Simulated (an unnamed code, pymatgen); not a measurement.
# BaTi2Ga2: how the pattern answers strain component yz (engineering shear)

Space group I4/mmm (no. 139), a = 4.8418 Å, c = 10.8400 Å.

| site | atom | x | y | z |
| --- | --- | --- | --- | --- |
| 2a | Ba | 0 | 0 | 0 |
| 4d | Ga | 1/2 | 0 | 1/4 |
| 4e | Ti | 1/2 | 1/2 | 0.1630 |

The structure is made up (other elements in a known structure type) and was relaxed with DFT (PBE) in that symmetry; it need not be stable.

The pattern is calculated, not measured: kinematic powder X-ray diffraction, neutral independent atoms without anomalous dispersion, Lorentz-polarisation factor of an unpolarised beam without monochromator (pymatgen; no thermal factor).

Radiation: Mo Kα (mean) X-rays, λ = 0.71073 Å; lines of intensity 1 or more. The frame has x along a, y in the ab plane and z along c*. The series: strain component yz (engineering shear), fractional coordinates held.

Lines within 0.002° are merged and each list is scaled to its strongest, cut at its first lines and, in the strained lists, at 1. Unstrained pattern:

```tsv
2θ (°)	d (Å)	I	hkl
7.519	5.4200	7.7	002
9.221	4.4209	32.3	101
11.916	3.4237	9.2	110
14.098	2.8958	93.8	103
14.104	2.8946	100.0	112
15.070	2.7100	19.1	004
16.882	2.4209	79.3	200
18.503	2.2104	3.1	202
19.255	2.1249	3.9	114
19.269	2.1234	11.0	211
20.692	1.9787	5.9	105
22.061	1.8574	54.1	213
22.703	1.8054	25.6	204
23.963	1.7118	29.2	220
25.148	1.6324	1.1	222
25.700	1.5978	47.1	116
25.725	1.5963	2.6	301
26.824	1.5321	5.8	215
26.841	1.5311	1.7	310
27.883	1.4750	1.6	107
27.909	1.4736	13.3	303
27.912	1.4735	30.8	312
```

Strain -0.003: cell a = 4.8418 Å, b = 4.8418 Å, c = 10.8400 Å, α = 90.17°, β = 90.00°, γ = 90.00°; space group C2/m.

```csv
2θ (°),I,hkl
7.519,9.7,002
9.211,10.2,0 1 -1
9.221,20.4,101
9.232,10.2,011
11.916,11.5,110
14.077,29.7,0 1 -3
14.090,63.2,1 1 -2
14.098,59.2,103
14.118,92.4,"112, 013"
15.070,24.2,004
16.882,100.0,"200, 020"
18.503,1.9,202
19.235,2.5,1 1 -4
19.259,3.5,1 2 -1
19.264,3.5,2 1 -1
19.274,5.9,"211, 114"
19.279,3.5,121
20.669,1.9,0 1 -5
20.692,3.7,105
20.716,1.9,015
22.034,17.1,1 2 -3
22.047,17.1,2 1 -3
22.074,17.0,213
22.087,17.0,123
22.669,8.1,0 2 -4
22.703,16.1,204
```

Strain -0.008: cell a = 4.8418 Å, b = 4.8419 Å, c = 10.8401 Å, α = 90.46°, β = 90.00°, γ = 90.00°; space group C2/m.

| 2θ (°) | I | hkl |
| --- | --- | --- |
| 7.519 | 9.7 | 002 |
| 9.194 | 10.3 | 0 1 -1 |
| 9.221 | 20.4 | 101 |
| 9.249 | 10.1 | 011 |
| 11.916 | 11.5 | 110 |
| 14.044 | 29.9 | 0 1 -3 |
| 14.068 | 63.5 | 1 1 -2 |
| 14.098 | 59.2 | 103 |
| 14.140 | 62.7 | 112 |
| 14.152 | 29.3 | 013 |
| 15.070 | 24.1 | 004 |
| 16.882 | 100.0 | 200, 020 |
| 18.503 | 1.9 | 202 |
| 19.201 | 2.5 | 1 1 -4 |
| 19.242 | 3.5 | 1 2 -1 |
| 19.255 | 3.5 | 2 1 -1 |
| 19.282 | 3.5 | 211 |
| 19.296 | 3.4 | 121 |
| 19.309 | 2.4 | 114 |
| 20.630 | 1.9 | 0 1 -5 |
| 20.693 | 3.7 | 105 |
| 20.755 | 1.8 | 015 |
| 21.990 | 17.2 | 1 2 -3 |
| 22.026 | 17.1 | 2 1 -3 |
| 22.096 | 17.0 | 213 |
| 22.131 | 16.9 | 123 |

Strain -0.015: cell a = 4.8418 Å, b = 4.8420 Å, c = 10.8403 Å, α = 90.86°, β = 90.00°, γ = 90.00°; space group C2/m.

| 2θ (°) | I | hkl |
| --- | --- | --- |
| 7.519 | 9.7 | 002 |
| 9.170 | 10.3 | 0 1 -1 |
| 9.221 | 20.4 | 101 |
| 9.273 | 10.1 | 011 |
| 11.916 | 11.5 | 110 |
| 13.997 | 30.1 | 0 1 -3 |
| 14.037 | 63.8 | 1 1 -2 |
| 14.099 | 59.2 | 103 |
| 14.172 | 62.3 | 112 |
| 14.200 | 29.0 | 013 |
| 15.071 | 24.2 | 004 |
| 16.882 | 100.0 | 200, 020 |
| 18.503 | 1.9 | 202 |
| 19.155 | 2.5 | 1 1 -4 |
| 19.220 | 3.5 | 1 2 -1 |
| 19.244 | 3.5 | 2 1 -1 |
| 19.294 | 3.4 | 211 |
| 19.320 | 3.4 | 121 |
| 19.356 | 2.4 | 114 |
| 20.577 | 1.9 | 0 1 -5 |
| 20.694 | 3.7 | 105 |
| 20.811 | 1.8 | 015 |
| 21.930 | 17.4 | 1 2 -3 |
| 21.995 | 17.2 | 2 1 -3 |
| 22.127 | 16.9 | 213 |
| 22.194 | 16.8 | 123 |

At strain -0.015, 112 at 14.104° splits into 14.037° (1 1 -2) and 14.172° (112); 103 at 14.098° splits into 13.997° (0 1 -3), 14.099° (103) and 14.200° (013); 200 at 16.882° hardly moves; 213 at 22.061° splits into 21.930° (1 2 -3), 21.995° (2 1 -3), 22.127° (213) and 22.194° (123). The symmetry falls from I4/mmm to C2/m. A line shifts by Δ(2θ) = −2 tan θ Δd/d, more at high angle for equal Δd/d.

Wall times in the study that this comes from, which may hold more runs than are used here (BaTi2Ga2), all on 4 threads of Intel Xeon Platinum 8488C (Sapphire Rapids), shared host:

| program | run | level | atoms | k-mesh | cutoff | runs | wall time |
| --- | --- | --- | --- | --- | --- | --- | --- |
| pymatgen | X-ray powder pattern | – | – | – | – | 4 | 1.4 to 1.6 s each |
| unnamed code | cell relaxation | PBE | 5 | 9×9×9 | 420 eV | 1 | 43 s |

[Logs are printed without paths, hosts, clocks, repeated set-up lines and the standing remarks that a program may print on its own settings, such as how far it seeks lower states.]

[A formula made up here can match a known compound.]
